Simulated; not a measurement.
**Barriers and T(E) in SiC/ZrN**

Is SiC/ZrN a contact for electrons or for holes? The semiconductor is SiC zinc blende(111), undoped, with its far face capped by hydrogen, and the metal is ZrN rock salt(111), in direct contact. After relaxation the nearest pair at the metal is N–Si at 1.75 Å, along the normal. The common net has a side of 3.097 Å, which strains the semiconductor by +0.0 % and the metal by -4.8 %, against typed lattice constants near PBE's. The first steps treat the bulk crystals alone.

Main program and level: unnamed code; PBE DFT, plane waves, PAW files, in the first sound run; inputs show where later runs differ.

## Step 1: Starting point

The structure is cubic, space group F-43m (No. 216). The conventional cell has a = 4.380 Å, b = 4.380 Å, c = 4.380 Å, α = 90.00°, β = 90.00°, γ = 90.00°. Nearest to Si lie 4 C at 1.90 Å. Nearest to C lie 4 Si at 1.90 Å. Farther neighbours are not listed.

## Step 2: Layer spacing of the electrode, electrode SiC zinc blende(111)

The electrode is held to the junction's net and relaxed along the normal; its spacing is used for the ideal lead layers.

Contents of input.yaml:

```yaml
crystal:
  lattice:
    - [3.097, 0.0, 0.0]
    - [-1.5485, 2.6820806755, 0.0]
    - [0.0, 0.0, 7.5866014998]
  atoms:
    - { symbol: Si, position: [0.0, 0.0, 0.0] }
    - { symbol: C, position: [0.0, 0.0, 0.25] }
    - { symbol: Si, position: [0.3333333333, 0.6666666667, 0.3333333333] }
    - { symbol: C, position: [0.3333333333, 0.6666666667, 0.5833333333] }
    - { symbol: Si, position: [0.6666666667, 0.3333333333, 0.6666666667] }
    - { symbol: C, position: [0.6666666667, 0.3333333333, 0.9166666667] }
kpoints:
  mp_grid: { grid: [12, 12, 4] }
scf:
  occupations: { method: fermi_dirac, width: 0.1 }
  max_iter: 150
hamiltonian:
  xc: pbe
relax:
  f_tol: 0.01
  max_steps: 40
  cell: { fix: [a, b, angles] }
```

Started as:

```console
$ dft run input.yaml --threads 4 --pin off --max-ram 12288MiB --backend cpu --events-out ev --progress --plain --runs-dir out
```

Numbers of over 12 decimals in the logs are rounded to 6 here.

Output:

```text
Engine: dft, aarch64-unknown-linux-gnu
Pseudopotentials: kind: paw
Pseudopotential: Si, paw, valence charge 4, recommended cutoff 420 eV (normal), Si.paw
Pseudopotential: C, paw, valence charge 4, recommended cutoff 420 eV (normal), C.paw
Functional definition: PBE
  parameter kappa = 0.804
  parameter beta = 0.066725
  exchange = pbe_x(kappa = kappa, mu = beta*pi^2/3)
  correlation = pbe_c(beta = beta)
Crystal: 6 atoms, lattice volume = 63.017 Å³
Basis set: ecut = 420 eV, 1225 PW (Γ), exchange–correlation on 48×48×108 points (8 copies of the dense FFT grid, shifted against one another)
Bands: 18, of which v1, the nominal top of the filled ones, is band 12 counted from 1 (11 counted from 0)
Symmetry: 18 space group operations
Space group: R3m (ITA 160), of the structure as read, at distance tolerance 4.0e-5 Å
k-points: 69 of 576 (time reversal used)
Non-local potential: Si, projectors of the file, l = 0: 2, l = 1: 2, l = 2: 2
Non-local potential: C, projectors of the file, l = 0: 2, l = 1: 2, l = 2: 1
PAW form: soft (Blöchl's): semilocal exchange-correlation on the pseudo side does not see the compensation charge
PAW one-centre angular grid: Si, 110 points (default); XC on 64 Gauss nodes
PAW one-centre angular grid: C, 110 points (default); XC on 64 Gauss nodes
Initial density: superposition of atomic densities (neutral atoms: chi_scale 0, normalization atom), corrected by the library's trained network
Initial wavefunctions: pseudopotential atomic-orbital guess
Functional: x = pbe(κ = 0.804, μ = 0.219515), c = pbe(β = 0.066725)
SCF iter   1: F=—  HF=-2661.480583 eV  |F-HF|=—  |Δ(HF+E_count)|=         —  Δρ=2.38e-3  dr2=3.80e-3  ethr=1.77e-3  ⟨swp⟩=5.7  Hψ=7146  notcnv=0
preconditioner: auto → none  [insulator: Δε(μ)=1.348 eV  Ē_g=11.854 eV  σ=0.100 eV  W_gap=1.00  n_scr=4 (ndim 8)  ℏωp=22.9 eV  f_vac=0.000  D(μ)=0.00/eV (n_scr^D=0)  ε∞_Penn≈4.7]
SCF iter   2: F=—  HF=-2661.480514 eV  |F-HF|=—  |Δ(HF+E_count)|=   6.86e-5  Δρ=5.54e-4  dr2=5.85e-5  ethr=1.58e-5  ⟨swp⟩=2.3  Hψ=2590  notcnv=0
SCF iter   3: F=—  HF=-2661.480679 eV  |F-HF|=—  |Δ(HF+E_count)|=   1.65e-4  Δρ=2.58e-4  dr2=1.20e-5  ethr=2.44e-7  ⟨swp⟩=2.8  Hψ=1980  notcnv=0
iter 4 did not close the SCF: its close was put off for the readings that it lacked (scf_convergence_deferred on its scf_iter line)
SCF iter   4: F=-2661.480725 eV  HF=-2661.480725 eV  |F-HF|=1.88e-7  |Δ(HF+E_count)|=   4.61e-5  Δρ=1.36e-5  dr2=5.17e-8  ethr=5.01e-8  ⟨swp⟩=2.0  Hψ=1946  notcnv=0
iter 5 did not close the SCF: its close was put off for the readings that it lacked (scf_convergence_deferred on its scf_iter line)
SCF iter   5: F=-2661.480725 eV  HF=-2661.480725 eV  |F-HF|=7.41e-10  |Δ(HF+E_count)|=   2.12e-7  Δρ=1.49e-6  dr2=9.24e-10  ethr=2.16e-10  ⟨swp⟩=2.0  Hψ=1968  notcnv=0
SCF iter   6: F=-2661.480725 eV  HF=-2661.480725 eV  |F-HF|=3.09e-11  |Δ(HF+E_count)|=  8.72e-10  Δρ=2.40e-7  dr2=2.16e-11  ethr=3.85e-12  ⟨swp⟩=1.4  Hψ=3467  notcnv=0
SCF 1 converged in 6 iterations: F = -2661.480725 eV  dr2 = 2.16e-11
  greatest PAW one-centre occupation: 0.643 electrons in one spin orbital (limit 2), on the C atom at site 5 (counted from 0), in its partial waves of l = 0
relax step   1: F+E_penalty+E_count = -2661.48072521 eV  Δ(F+E_penalty+E_count) = +0.000e0 eV  max|allowed force component| = 6.019e-4 eV/Å  Δτ_max = 0.0000 Å  P = -0.028 GPa  Ω = 63.017 Å³  fix = [a, b, alpha, beta, gamma]  reactions: a -0.015, b -0.015 GPa  (6 SCF iters, dr2 threshold 1.00e-7 eV, accepted)
Crystal: 6 atoms, lattice volume = 63.013 Å³
Initial density: handed on by an earlier stage of this run
Initial wavefunctions: those handed on with the density
iter 1 solved again at ethr=1.37e-9 eV; its pass at ethr=3.10e-3 eV (dr2=3.29e-7 eV) is discarded
SCF iter   1: F=—  HF=-2661.480711 eV  |F-HF|=—  |Δ(HF+E_count)|=         —  Δρ=2.20e-5  dr2=3.34e-7  ethr=1.37e-9  ⟨swp⟩=2.7  Hψ=6870  notcnv=0
preconditioner: auto → none  [insulator: Δε(μ)=1.373 eV  Ē_g=11.864 eV  σ=0.100 eV  W_gap=1.00  n_scr=4 (ndim 8)  ℏωp=22.9 eV  f_vac=0.000  D(μ)=0.00/eV (n_scr^D=0)  ε∞_Penn≈4.7]
SCF iter   2: F=—  HF=-2661.480735 eV  |F-HF|=—  |Δ(HF+E_count)|=   2.39e-5  Δρ=5.92e-6  dr2=1.72e-8  ethr=1.37e-9  ⟨swp⟩=2.0  Hψ=2070  notcnv=0
iter 3 did not close the SCF: its close was put off for the readings that it lacked (scf_convergence_deferred on its scf_iter line)
SCF iter   3: F=-2661.480735 eV  HF=-2661.480735 eV  |F-HF|=8.64e-11  |Δ(HF+E_count)|=   4.45e-9  Δρ=1.91e-6  dr2=1.30e-9  ethr=7.19e-11  ⟨swp⟩=2.1  Hψ=2054  notcnv=0
iter 4 did not close the SCF: its close was put off for the readings that it lacked (scf_convergence_deferred on its scf_iter line)
SCF iter   4: F=-2661.480735 eV  HF=-2661.480735 eV  |F-HF|=1.64e-11  |Δ(HF+E_count)|=  2.50e-11  Δρ=3.09e-7  dr2=2.37e-11  ethr=5.40e-12  ⟨swp⟩=2.0  Hψ=2072  notcnv=0
iter 5 did not close the SCF: its close was put off for the readings that it lacked (scf_convergence_deferred on its scf_iter line)
SCF iter   5: F=-2661.480735 eV  HF=-2661.480735 eV  |F-HF|=9.09e-13  |Δ(HF+E_count)|=  1.86e-11  Δρ=2.91e-8  dr2=3.26e-13  ethr=1.00e-12  ⟨swp⟩=1.0  Hψ=1242  notcnv=0
iter 6 did not close the SCF: its close was put off for the readings that it lacked (scf_convergence_deferred on its scf_iter line)
SCF iter   6: F=-2661.480735 eV  HF=-2661.480735 eV  |F-HF|=4.55e-13  |Δ(HF+E_count)|=  4.55e-13  Δρ=5.73e-9  dr2=1.10e-14  ethr=1.00e-12  ⟨swp⟩=1.0  Hψ=1242  notcnv=0
SCF iter   7: F=-2661.480735 eV  HF=-2661.480735 eV  |F-HF|=0.00e0  |Δ(HF+E_count)|=  1.36e-12  Δρ=1.24e-9  dr2=7.56e-16  ethr=1.00e-12  ⟨swp⟩=1.0  Hψ=2760  notcnv=0
SCF 2 converged in 7 iterations: F = -2661.480735 eV  dr2 = 7.56e-16
relax step   2: F+E_penalty+E_count = -2661.48073472 eV  Δ(F+E_penalty+E_count) = -9.504e-6 eV  max|allowed force component| = 1.022e-3 eV/Å  Δτ_max = 0.0000 Å  P = -0.011 GPa  Ω = 63.013 Å³  energy of the carried Pulay correction = +8.637e-6 eV  fix = [a, b, alpha, beta, gamma]  reactions: a -0.010, b -0.010 GPa  (7 SCF iters, dr2 threshold 7.10e-9 eV, accepted)
Initial wavefunctions: pseudopotential atomic-orbital guess (no wavefunctions were taken with the density)
iter 1 solved again at ethr=7.88e-8 eV; its pass at ethr=3.10e-3 eV (dr2=1.89e-5 eV) is discarded
SCF iter   1: F=—  HF=-2661.480711 eV  |F-HF|=—  |Δ(HF+E_count)|=         —  Δρ=4.10e-6  dr2=4.73e-9  ethr=7.88e-8  ⟨swp⟩=3.0  Hψ=10492  notcnv=0
eigensolver tolerance schedule: the retry pair's looser diagonalisation over-reported the residual by 3996.91 of it (diagonalisation noise at 0.11 of the residual, at the tolerance the schedule requests for it); recorded, not acted on — ethr = c·dr2/N_el stays at c = 1.0e-1
SCF iter   2: F=—  HF=-2661.480735 eV  |F-HF|=—  |Δ(HF+E_count)|=   2.40e-5  Δρ=2.24e-6  dr2=1.79e-9  ethr=1.97e-11  ⟨swp⟩=3.0  Hψ=2815  notcnv=0
SCF iter   3: F=—  HF=-2661.480735 eV  |F-HF|=—  |Δ(HF+E_count)|=  2.13e-10  Δρ=1.44e-6  dr2=6.54e-10  ethr=7.44e-12  ⟨swp⟩=1.0  Hψ=1242  notcnv=0
SCF iter   4: F=—  HF=-2661.480735 eV  |F-HF|=—  |Δ(HF+E_count)|=  4.27e-11  Δρ=9.20e-7  dr2=2.44e-10  ethr=2.73e-12  ⟨swp⟩=1.0  Hψ=1242  notcnv=0
SCF iter   5: F=—  HF=-2661.480735 eV  |F-HF|=—  |Δ(HF+E_count)|=  1.82e-12  Δρ=7.00e-7  dr2=1.37e-10  ethr=1.02e-12  ⟨swp⟩=1.0  Hψ=1242  notcnv=0
SCF iter   6: F=—  HF=-2661.480735 eV  |F-HF|=—  |Δ(HF+E_count)|=  9.09e-13  Δρ=5.39e-7  dr2=8.16e-11  ethr=1.00e-12  ⟨swp⟩=1.0  Hψ=1242  notcnv=0
iter 7 did not close the SCF: its close was put off for the readings that it lacked (scf_convergence_deferred on its scf_iter line)
SCF iter   7: F=-2661.480735 eV  HF=-2661.480735 eV  |F-HF|=1.82e-12  |Δ(HF+E_count)|=  9.09e-13  Δρ=2.86e-7  dr2=2.31e-11  ethr=1.00e-12  ⟨swp⟩=1.0  Hψ=1242  notcnv=0
iter 8 did not close the SCF: its close was put off for the readings that it lacked (scf_convergence_deferred on its scf_iter line)
SCF iter   8: F=-2661.480735 eV  HF=-2661.480735 eV  |F-HF|=4.55e-13  |Δ(HF+E_count)|=  9.09e-13  Δρ=1.04e-7  dr2=3.04e-12  ethr=1.00e-12  ⟨swp⟩=1.0  Hψ=1242  notcnv=0
iter 9 did not close the SCF: its close was put off for the readings that it lacked (scf_convergence_deferred on its scf_iter line)
SCF iter   9: F=-2661.480735 eV  HF=-2661.480735 eV  |F-HF|=4.55e-13  |Δ(HF+E_count)|=  9.09e-13  Δρ=3.64e-8  dr2=3.63e-13  ethr=1.00e-12  ⟨swp⟩=1.0  Hψ=1242  notcnv=0
iter 10 did not close the SCF: its close was put off for the readings that it lacked (scf_convergence_deferred on its scf_iter line)
SCF iter  10: F=-2661.480735 eV  HF=-2661.480735 eV  |F-HF|=1.36e-12  |Δ(HF+E_count)|=  4.55e-13  Δρ=3.81e-10  dr2=8.67e-17  ethr=1.00e-12  ⟨swp⟩=1.0  Hψ=1242  notcnv=0
SCF iter  11: F=-2661.480735 eV  HF=-2661.480735 eV  |F-HF|=9.09e-13  |Δ(HF+E_count)|=  9.09e-13  Δρ=4.02e-10  dr2=8.26e-17  ethr=1.00e-12  ⟨swp⟩=1.0  Hψ=2766  notcnv=0
SCF 3 converged in 11 iterations: F = -2661.480735 eV  dr2 = 8.26e-17
relax step   3: F+E_penalty+E_count = -2661.48073472 eV  Δ(F+E_penalty+E_count) = +2.274e-12 eV  max|allowed force component| = 1.022e-3 eV/Å  Δτ_max = 0.0000 Å  P = -0.012 GPa  Ω = 63.013 Å³  fix = [a, b, alpha, beta, gamma]  reactions: a -0.011, b -0.011 GPa  stress off target by 1.37e-2 GPa on what of the cell is left free  SCF on the basis re-selected at this cell (its energy is not comparable with the rows above)  (11 SCF iters)
basis re-selected at this cell: Δ(F+E_penalty+E_count) = +2.274e-12 eV, ΔP = -0.000 GPa vs the last step (what re-selecting the basis moved, of the pressure what is left beyond the Pulay correction that the steps carried, after the strain that the cell walked since its last selection, with what the two solves' SCF thresholds leave and, on support functions, any second-order correction that the steps lacked; it is no  [...]
SCF converged after 11 iterations
Free energy (F): -2661.480735 eV
Harris-Foulkes:  -2661.480735 eV  (|F-HF|=9.09e-13)
Internal energy: -2661.480680 eV  (E = F + TS)
E sigma→0 (E₀):  -2661.480708 eV
Entropy (-TS):   -0.000054 eV (-0.009 meV/atom)
Fermi energy:    10.071551 eV
--- Per-component energies (eV) ---
  E_band       = 82.509951
  E_kinetic    = 404.742827
  E_local      = -315.956988  (includes V_loc(G=0)·N_el)
  E_nonlocal   = 154.990211
  E_hartree    = 96.611039
  E_xc         = -315.708293
  E_vxc        = -327.066085  (∫ρ·V_xc dr)
  E_paw        = -1836.062422  (= ΣΔE_a)
  E_vpaw       = -27.422126  (= ΣTr[D̂ρ^β])
  E_aug_tail   = 0.000034  (compensation charges beyond the density's cutoff)
  E_ewald      = -850.097088
  E_smearing   = -0.000054  (= −TS)
  E_closure    = 0.000000  (closes the sum)
  Σ components = -2661.480735   (vs F -2661.480735, Δ=0.00e0)
--- Forces (eV/Å), atoms counted from 1 ---
  atom   1  Si    -0.00000000     0.00000000     0.00102225
  atom   2  C      0.00000000    -0.00000000    -0.00102214
  atom   3  Si    -0.00000000     0.00000000     0.00102225
  atom   4  C      0.00000000    -0.00000000    -0.00102214
  atom   5  Si    -0.00000000     0.00000000     0.00102225
  atom   6  C      0.00000000    -0.00000000    -0.00102214
  max |Σ_I F_I| component: 3.54e-7 eV/Å
--- Stress (GPa, compression-positive) ---
       -0.010601       0.000000      -0.000000
        0.000000      -0.010601      -0.000000
       -0.000000      -0.000000      -0.013740
  P = ⅓ Tr σ = -0.0116 GPa (-0.116 kbar)
--- Relaxed structure (2 steps of the walk, 2 accepted, 1 SCFs on fresh bases) ---
  F+E_penalty+E_count = -2661.48073472 eV   max|allowed force component| = 1.022e-3 eV/Å   (the final SCF, on the basis selected at the relaxed cell)
  cell:  # Å, volume = 63.0125 Å³
    - [3.097000, 0, 0]
    - [-1.548500, 2.682081, 0]
    - [0, 0, 7.586017]
  atoms:
    - { symbol: Si, position: [0, 0, -3.873759538431512e-6] }
    - { symbol: C, position: [0, 0, 0.250004] }
    - { symbol: Si, position: [0.333333, 0.666667, 0.333329] }
    - { symbol: C, position: [0.333333, 0.666667, 0.583337] }
    - { symbol: Si, position: [0.666667, 0.333333, 0.666663] }
    - { symbol: C, position: [0.666667, 0.333333, 0.916671] }
```

The job ended after 7.2 s (4 threads of Arm Neoverse V1, shared host; peak memory 0.43 GiB).

Little changed from the start: no atom moved by 0.005 Å and no cell edge by 0.1 %.

This step gave:

```yaml
free_energy: -2661.4807 eV
fermi_energy: 10.07 eV
pressure: -0.01165 GPa
```

## Step 3: The strained electrode, electrode ZrN rock salt(111)

System of this step: ZrN. Symmetry: R-3m, No. 166, trigonal system. The conventional cell has a = 3.097 Å, b = 3.097 Å, c = 8.234 Å, α = 90.00°, β = 90.00°, γ = 120.00°. Zr has 6 N at 2.25 Å nearest. Nearest to N lie 6 Zr at 2.25 Å. Farther neighbours and most contacts between anions are not listed.

The electrode is held to the junction's net and relaxed along the normal; its spacing is used for the ideal lead layers.

input.yaml, the sections that differ from step 2:

```yaml
crystal:
  lattice:
    - [3.097, 0.0, 0.0]
    - [-1.5485, 2.6820806755, 0.0]
    - [0.0, 0.0, 8.2343885018]
  atoms:
    - { symbol: Zr, position: [0.0, 0.0, 0.0] }
    - { symbol: "N", position: [0.3333333333, 0.6666666667, 0.1666666667] }
    - { symbol: Zr, position: [0.6666666667, 0.3333333333, 0.3333333333] }
    - { symbol: "N", position: [0.0, 0.0, 0.5] }
    - { symbol: Zr, position: [0.3333333333, 0.6666666667, 0.6666666667] }
    - { symbol: "N", position: [0.6666666667, 0.3333333333, 0.8333333333] }
# kpoints, scf, hamiltonian, relax: as in step 2
```

Output:

```text
[...]
Crystal: 6 atoms, lattice volume = 68.398 Å³
Basis set: ecut = 420 eV, 1359 PW (Γ), exchange–correlation on 48×48×120 points (8 copies of the dense FFT grid, shifted against one another)
Bands: 32, of which v1, the nominal top of the filled ones, is band 26 counted from 1 (25 counted from 0)
Symmetry: 36 space group operations
[...]
k-points: 69 of 576
[...]
SCF iter   1: F=—  HF=-13713.484180 eV  |F-HF|=—  |Δ(HF+E_count)|=         —  Δρ=2.16e-3  dr2=2.90e-3  ethr=1.77e-3  ⟨swp⟩=4.7  Hψ=8610  notcnv=0
[...]
SCF iter   6: F=-13713.482065 eV  HF=-13713.482065 eV  |F-HF|=2.42e-9  |Δ(HF+E_count)|=  7.68e-10  Δρ=3.70e-6  dr2=5.82e-9  ethr=1.96e-10  ⟨swp⟩=4.0  Hψ=6939  notcnv=0
SCF 1 converged in 6 iterations: F = -13713.482065 eV  dr2 = 5.82e-9
[...]
relax step   1: F+E_penalty+E_count = -13713.48206537 eV  Δ(F+E_penalty+E_count) = +0.000e0 eV  max|allowed force component| = 6.288e-27 eV/Å  Δτ_max = 0.0000 Å  P = +17.549 GPa  Ω = 68.398 Å³  fix = [a, b, alpha, beta, gamma]  reactions: a +25.151, b +25.151 GPa  (6 SCF iters, dr2 threshold 1.00e-7 eV, accepted)
Crystal: 6 atoms, lattice volume = 68.960 Å³
[...]
SCF iter   5: F=-13713.481578 eV  HF=-13713.481578 eV  |F-HF|=2.99e-9  |Δ(HF+E_count)|=   3.73e-8  Δρ=5.45e-6  dr2=1.48e-8  ethr=1.18e-9  ⟨swp⟩=4.0  Hψ=6648  notcnv=0
SCF 2 converged in 5 iterations: F = -13713.481578 eV  dr2 = 1.48e-8
relax step   2: F+E_penalty+E_count = -13713.48157816 eV  Δ(F+E_penalty+E_count) = +4.872e-4 eV  max|allowed force component| = 5.148e-27 eV/Å  Δτ_max = 0.0000 Å  P = +14.947 GPa  Ω = 68.960 Å³  energy of the carried Pulay correction = -1.312e-3 eV  fix = [a, b, alpha, beta, gamma]  reactions: a +23.347, b +23.347 GPa  (5 SCF iters, dr2 threshold 6.00e-7 eV, accepted)
Crystal: 6 atoms, lattice volume = 68.712 Å³
[...]
SCF iter   4: F=-13713.483606 eV  HF=-13713.483606 eV  |F-HF|=1.03e-8  |Δ(HF+E_count)|=   2.51e-6  Δρ=1.54e-5  dr2=1.24e-7  ethr=1.18e-9  ⟨swp⟩=2.9  Hψ=8952  notcnv=0
SCF 3 converged in 4 iterations: F = -13713.483606 eV  dr2 = 1.24e-7
relax step   3: F+E_penalty+E_count = -13713.48360563 eV  Δ(F+E_penalty+E_count) = -2.027e-3 eV  max|allowed force component| = 5.671e-26 eV/Å  Δτ_max = 0.0000 Å  P = +16.082 GPa  Ω = 68.712 Å³  energy of the carried Pulay correction = -7.342e-4 eV  fix = [a, b, alpha, beta, gamma]  reactions: a +24.131, b +24.131 GPa  (4 SCF iters, dr2 threshold 6.00e-7 eV, accepted)
[...]
SCF iter   5: F=-13713.484446 eV  HF=-13713.484446 eV  |F-HF|=3.64e-12  |Δ(HF+E_count)|=  1.67e-10  Δρ=1.31e-7  dr2=3.28e-12  ethr=1.00e-12  ⟨swp⟩=3.0  Hψ=9615  notcnv=0
SCF 4 converged in 5 iterations: F = -13713.484446 eV  dr2 = 3.28e-12
relax step   4: F+E_penalty+E_count = -13713.48444597 eV  Δ(F+E_penalty+E_count) = -8.403e-4 eV  max|allowed force component| = 3.296e-29 eV/Å  Δτ_max = 0.0000 Å  P = +16.098 GPa  Ω = 68.712 Å³  fix = [a, b, alpha, beta, gamma]  reactions: a +24.139, b +24.139 GPa  stress off target by 1.54e-2 GPa on what of the cell is left free  SCF on the basis re-selected at this cell (its energy is not comparable with the rows above)  (5 SCF iters)
basis re-selected at this cell: Δ(F+E_penalty+E_count) = -8.403e-4 eV, ΔP = +0.016 GPa vs the last step (what re-selecting the basis moved, of the pressure what is left beyond the Pulay correction that the steps carried, after the strain that the cell walked since its last selection, with what the two solves' SCF thresholds leave and, on support functions, any second-order correction that the steps lacked; it is no m [...]
SCF converged after 5 iterations
Free energy (F): -13713.484446 eV
[...]
Internal energy: -13713.427587 eV  (E = F + TS)
E sigma→0 (E₀):  -13713.456016 eV
Entropy (-TS):   -0.056859 eV (-9.477 meV/atom)
Fermi energy:    18.584421 eV
[...]
--- Stress (GPa, compression-positive) ---
       24.139230       0.000000       0.000000
        0.000000      24.139230      -0.000000
        0.000000      -0.000000       0.015447
  P = ⅓ Tr σ = 16.0980 GPa (160.980 kbar)
--- Relaxed structure (3 steps of the walk, 3 accepted, 1 SCFs on fresh bases) ---
[...]
cell:  # Å, volume = 68.7118 Å³
    - [3.097000, 0, 0]
    - [-1.548500, 2.682081, 0]
    - [0, 0, 8.272144]
  atoms:
    - { symbol: Zr, position: [0, 0, 0] }
    - { symbol: N, position: [0.333333, 0.666667, 0.166667] }
    - { symbol: Zr, position: [0.666667, 0.333333, 0.333333] }
    - { symbol: N, position: [0, 0, 0.5] }
    - { symbol: Zr, position: [0.333333, 0.666667, 0.666667] }
    - { symbol: N, position: [0.666667, 0.333333, 0.833333] }
```

The job ended after 8 s (4 threads; peak memory 0.46 GiB; 30 s of CPU time).

This run has no spin polarisation although its electron count is odd.

Step by step:

```tsv
step	energy less that of the first step (eV)	largest force component (eV/Å)	pressure (GPa)	volume (Å³)
1	0.0000	0.0000	17.55	68.40
2	0.0005	0.0000	14.95	68.96
3	-0.0015	0.0000	16.08	68.71
4*	-0.0024	0.0000	16.10	68.71
```

Relaxation steps marked * repeat the geometry before them on a plane-wave basis chosen anew for their cell, so energy and pressure can jump there.

The run keeps the 36 symmetry operations that it works with, so distortions that break them were not tested.

```tsv
conventional cell, symmetrised	before	after	change
a (Å)	3.097	3.097	-0.0 %
b (Å)	3.097	3.097	-0.0 %
c (Å)	8.234	8.272	+0.5 %
volume (Å³/atom)	11.40	11.45	+0.5 %
```

The relaxed structure:

```xyz
6
Lattice="3.0970 0.0000 0.0000 -1.5485 2.6821 0.0000 0.0000 0.0000 8.2721" Properties=species:S:1:pos:R:3 pbc="T T T"
Zr    0.0000    0.0000    0.0000
N     0.0000    1.7881    1.3787
Zr    1.5485    0.8940    2.7574
N     0.0000    0.0000    4.1361
Zr    0.0000    1.7881    5.5148
N     1.5485    0.8940    6.8935
```

Numbers from this step:

- free energy: -13713.4844 eV
- Fermi energy: 18.58 eV
- pressure: 16.10 GPa

(Continued in part 2 of 5.)

[Logs are printed without paths, hosts, clocks, repeated set-up lines and the standing remarks that a program may print on its own settings, such as how far it seeks lower states.]

[Hosts, paths, dates, database ids (printed as entryN), source tags and the programs' standing remarks are cut or masked in the printed files.]
